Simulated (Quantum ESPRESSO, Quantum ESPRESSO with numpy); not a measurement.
# GaP: band edges, effective masses and transport, part 7 of 7

Aim: where do the bands of GaP have their extrema, how heavy are electrons and holes, and what Seebeck coefficient follows?

Quantum ESPRESSO 7.5; DFT PBEsol, scalar-relativistic, plane waves, GBRV ultrasoft pseudopotentials.

So far. Step 6 (Bands along a path): The path shows an indirect gap of 1.45 eV (valence top at Γ, conduction bottom between Γ and X). The least direct gap is 1.83 eV. Step 9 (Effective masses): The refined gap is 1.447 eV, 47 meV under the value on the ground-state mesh, which misses an extremum. The valence top is threefold here, which spin–orbit coupling would split.

## Step 10: Boltzmann transport at constant relaxation time

The bands are interpolated by star functions and summed on a fine mesh. With rigid bands and one relaxation time τ, the Seebeck coefficient is free of τ and the conductivities scale with it.

This step: DFT PBEsol, scalar-relativistic, plane waves, GBRV ultrasoft pseudopotentials (Quantum ESPRESSO with numpy post-processing).

Numbers from this step:

| Property | Result |
| --- | --- |
| hole density-of-states mass at 300 K | 1.21 m_e, all valleys |
| electron density-of-states mass at 300 K | 1.29 m_e, all valleys; rough where light |
| gap used | 1.447 eV |

Rigid bands, constant relaxation time; rows that the mesh does not resolve are left out; x, y and z agree. Transport, by row, the first 40 of 48 rows:

```
T (K)  doping (cm^-3, + holes)  mu - E_VBM (eV)  S x (uV/K)  sigma/tau x (1/(Ω m s))  kappa_e/tau x (W/(m K s))  S² sigma/tau x (W/(m K² s))  R_H, B along z (cm³/C)  Lorenz number (1e-8 V²/K²)  conductivity mass (m_e)  minority/majority carriers  mean S with tau ~ 1/DOS (uV/K)
  300                 -1.00e21            1.686         -59                  6.89e19                    5.06e14                      2.39e11                -0.00415                        2.45                    0.409                    1.60e-30                           -29.7
  300                 -3.00e20            1.561       -85.2                  2.14e19                    1.51e14                      1.55e11                 -0.0156                        2.35                    0.394                    6.80e-28                           -45.4
  300                 -1.00e20            1.494      -146.9                  7.79e18                    4.66e13                      1.68e11                 -0.0505                        1.99                    0.362                    2.70e-26                          -109.3
  300                 -3.00e19            1.448      -238.5                  2.44e18                    1.33e13                      1.39e11                  -0.172                        1.82                    0.347                    5.30e-25                          -197.7
  300                 -1.00e19            1.415      -329.6                  8.22e17                    4.36e12                      8.93e10                  -0.517                        1.77                    0.343                    5.60e-24                            -287
  300                 -3.00e18            1.383      -432.1                  2.48e17                    1.30e12                      4.62e10                   -1.73                        1.75                    0.341                    6.60e-23                          -388.8
  300                 -1.00e18            1.354      -526.4                  8.27e16                    4.33e11                      2.29e10                   -5.18                        1.75                    0.341                    6.00e-22                          -482.9
  300                 -1.00e17            1.294      -724.7                  8.27e15                    4.32e10                       4.34e9                   -51.8                        1.74                    0.341                    6.10e-20                          -681.1
  300                  1.00e17           0.1503       748.3                  6.75e15                    4.06e10                       3.78e9                    67.6                           2                    0.417                    6.10e-20                           670.6
  300                  1.00e18           0.0905       550.2                  6.76e16                    4.06e11                      2.05e10                    6.75                           2                    0.417                    6.00e-22                           472.7
  300                  3.00e18           0.0616         456                  2.03e17                    1.22e12                      4.23e10                    2.24                        1.99                    0.416                    6.60e-23                           379.2
  300                  1.00e19           0.0288       354.1                  6.82e17                    4.05e12                      8.56e10                   0.666                        1.98                    0.413                    5.50e-24                           279.5
  300                  3.00e19           -0.004       263.9                  2.08e18                    1.21e13                      1.45e11                   0.216                        1.93                    0.406                    5.20e-25                           196.6
  300                  1.00e20          -0.0485         170                  7.16e18                    4.01e13                      2.07e11                  0.0605                        1.87                    0.393                    2.80e-26                           128.1
  300                  3.00e20          -0.1113        89.6                  2.17e19                    1.31e14                      1.74e11                  0.0186                        2.02                    0.389                    8.20e-28                            70.3
  300                  1.00e21          -0.2517        39.5                  6.48e19                    4.63e14                      1.01e11                  0.0051                        2.38                    0.435                    1.10e-30                            19.7
  600                 -1.00e21            1.672      -109.1                  7.03e19                    1.00e15                      8.36e11                -0.00422                        2.38                    0.401                    9.90e-16                           -59.4
  600                 -3.00e20            1.537      -166.2                  2.13e19                    3.04e14                      5.88e11                  -0.015                        2.38                    0.397                    4.50e-14                          -103.6
  600                 -1.00e20            1.454      -241.2                  7.33e18                    9.83e13                      4.26e11                 -0.0473                        2.24                    0.384                    6.70e-13                            -180
  600                 -3.00e19            1.382      -337.7                  2.24e18                    2.89e13                      2.55e11                  -0.161                        2.15                    0.378                    9.00e-12                          -277.3
  600                 -1.00e19            1.322      -430.3                  7.50e17                    9.58e12                      1.39e11                  -0.484                        2.13                    0.376                    8.60e-11                          -370.1
  600                 -3.00e18            1.259      -533.3                  2.25e17                    2.87e12                      6.41e10                   -1.62                        2.12                    0.375                    9.70e-10                          -473.2
  600                 -1.00e18            1.202      -627.8                  7.52e16                    9.55e11                      2.96e10                   -4.85                        2.12                    0.375                     8.80e-9                          -567.6
  600                 -1.00e17            1.083      -826.1                  7.52e15                    9.55e10                       5.13e9                   -48.5                        2.12                    0.375                     8.80e-7                            -766
  600                  1.00e17            0.362       830.8                  6.98e15                    7.14e10                       4.82e9                    58.7                         1.7                    0.403                     8.80e-7                           779.2
  600                  1.00e18           0.2428       632.4                  6.99e16                    7.14e11                      2.79e10                    5.87                         1.7                    0.403                     8.80e-9                             581
  600                  3.00e18           0.1857       537.8                  2.10e17                    2.14e12                      6.06e10                    1.95                         1.7                    0.403                    9.70e-10                           486.6
  600                  1.00e19           0.1225       434.3                  6.99e17                    7.16e12                      1.32e11                   0.585                        1.71                    0.403                    8.60e-11                             384
  600                  3.00e19           0.0629       340.4                  2.10e18                    2.16e13                      2.43e11                   0.193                        1.72                    0.403                    9.00e-12                           292.4
  600                  1.00e20          -0.0091       239.1                  7.01e18                    7.37e13                      4.01e11                  0.0568                        1.75                    0.402                    6.70e-13                           197.4
  600                  3.00e20          -0.0927       151.5                  2.08e19                    2.36e14                      4.77e11                  0.0182                        1.89                    0.407                    4.40e-14                           117.2
  600                  1.00e21          -0.2425        78.9                  6.40e19                    8.54e14                      3.98e11                 0.00507                        2.22                     0.44                    7.40e-16                            46.9
  900                 -1.00e21             1.65      -150.3                  7.13e19                    1.46e15                      1.61e12                -0.00425                        2.27                    0.395                    1.20e-10                           -90.6
  900                 -3.00e20            1.498      -226.3                  2.14e19                    4.47e14                      1.09e12                 -0.0147                        2.32                    0.395                     2.90e-9                          -153.6
  900                 -1.00e20            1.393      -309.4                  7.20e18                    1.49e14                      6.90e11                 -0.0451                         2.3                    0.391                     3.40e-8                          -235.1
  900                 -3.00e19            1.293      -408.7                  2.17e18                    4.47e13                      3.63e11                  -0.152                        2.28                    0.389                     4.10e-7                          -334.3
  900                 -1.00e19            1.206      -502.1                  7.26e17                    1.49e13                      1.83e11                  -0.457                        2.28                    0.388                     3.80e-6                          -427.6
  900                 -3.00e18            1.111      -605.3                  2.18e17                    4.49e12                      7.99e10                   -1.53                        2.29                    0.388                     4.30e-5                          -530.8
  900                 -1.00e18            1.026      -699.1                  7.27e16                    1.59e12                      3.55e10                   -4.57                        2.42                    0.388                     3.80e-4                          -624.6
  900                 -1.00e17           0.8502      -828.5                  7.79e15                    1.09e12                       5.35e9                   -39.8                        15.5                        -                       0.036                          -753.3
```

Mean of the diagonal. Table of Seebeck coefficient by p-type doping:

```
p-type doping (cm^-3)  300 K (μV/K)  600 K (μV/K)  900 K (μV/K)
               1.0e17           748           831           800
               1.0e18           550           632           679
               3.0e18           456           538           586
               1.0e19           354           434           482
               3.0e19           264           340           388
               1.0e20           170           239           286
               3.0e20          89.6           152           196
               1.0e21          39.5          78.9           114
```

Table of density of states by energy, zero at the valence-band maximum; read off at these points:

```
energy (eV)  density of states (states/eV/cell)
      -1.50                                1.35
      -1.40                                1.27
      -1.30                                1.37
      -1.20                                1.26
      -1.10                                1.09
      -1.00                               0.856
      -0.90                               0.708
      -0.80                               0.586
      -0.70                               0.524
      -0.60                               0.488
      -0.50                               0.379
      -0.40                               0.311
      -0.30                               0.302
      -0.20                               0.215
      -0.10                               0.158
       0.00                               0.014
       0.10                                   0
       0.20                                   0
       0.30                                   0
       0.40                                   0
       0.50                                   0
       0.60                                   0
       0.70                                   0
       0.80                                   0
       0.90                                   0
       1.00                                   0
       1.10                                   0
       1.20                                   0
       1.30                                   0
       1.40                                   0
       1.50                               0.099
       1.60                               0.178
       1.70                               0.312
       1.80                               0.486
       1.90                               0.538
       2.00                               0.613
       2.10                                 0.7
       2.20                               0.856
       2.30                               0.957
       2.40                                1.16
       2.50                                1.28
       2.60                                1.48
       2.70                                1.77
       2.74                                1.91
       2.80                                1.69
       2.90                                1.73
```

Settings: bands on 18×18×18 points, 1247 star functions (5 a point), sums on 108×108×108; no shift of the gap.

The thermal density-of-states mass of electrons, 1.3 mₑ, agrees with 1.3 mₑ from the curvature and the valley count.

## Step 11: Outcome

* gap: 1.447 eV, indirect
* valence-band maximum: Γ
* conduction-band minimum: Γ–X at 0.86
* electron masses (mₑ): 0.224, 0.224, 1.11
* electron valleys: 6
* hole masses along [100], from the top branch down (mₑ): 0.368, 0.368, 0.109
* hole masses along [111], from the top branch down (mₑ): 0.87, 0.87, 0.0814
* Seebeck coefficient at 300 K, n-type 1e19 cm⁻³ (x, y, z): -330, -330, -330 µV/K
* Seebeck coefficient at 300 K, p-type 1e19 cm⁻³ (x, y, z): 354, 354, 354 µV/K

GaP has an indirect gap of 1.45 eV at this level, from Γ to Γ–X at 0.86, with conductivity masses of 0.30 mₑ (from the curvature) for electrons and 0.42 mₑ (thermal average) for holes. The conduction valley is strongly anisotropic: its heaviest mass is 5.0 times its lightest. A second conduction valley lies only 0.170 eV higher and fills at high doping or temperature. The valence top is 3-fold degenerate, so holes have several branches whose masses depend on direction. Spin–orbit coupling, left out here, would split a branch off, which lowers the hole density of states and the p-type Seebeck coefficient. At 1e20 cm⁻³ and 300 K the power factor over τ is larger for holes, by a factor of 1.2; equal relaxation times are assumed, which favours heavy bands. Between 1e17 and 1e18 cm⁻³ the Seebeck coefficient of holes falls by 198 µV/K, the (k/e) ln 10 = 198 µV/K a decade of a non-degenerate gas. Semilocal functionals usually give gaps that are too small, and light masses that are too light along with them. Spin–orbit coupling is left out, which can shift and split bands of the heavier elements.

Measured cost of this study's runs, whether or not they are used above (Quantum ESPRESSO's pw.x, PBEsol, GaP, 2 atoms, cutoff 45 Ry), all on 4 MPI ranks of Arm Neoverse V1, shared host:

| run | k-mesh | dense mesh | runs | wall time |
| --- | --- | --- | --- | --- |
| SCF | 6×6×6 | – | 1 | 3.2 s |
| cell relaxation | 8×8×8 | – | 1 | 18 s |
| SCF | 8×8×8 | – | 1 | 6.5 s |
| states at fixed density | 18×18×18 | 18×18×18 | 1 | 18 s |
| bands at fixed density | – | – | 4 | 2.4 to 18 s each |

Each time is that of one step. Some steps read the files of earlier runs, which need not all be listed here.

[Launcher and loader lines and one remark on files are left out of these logs.]

[Logs are printed without paths, hosts, clocks, repeated set-up lines and the standing remarks that a program may print on its own settings, such as how far it seeks lower states.]

[Hosts, paths, dates, database ids (printed as entryN), source tags and the programs' standing remarks are cut or masked in the printed files.]
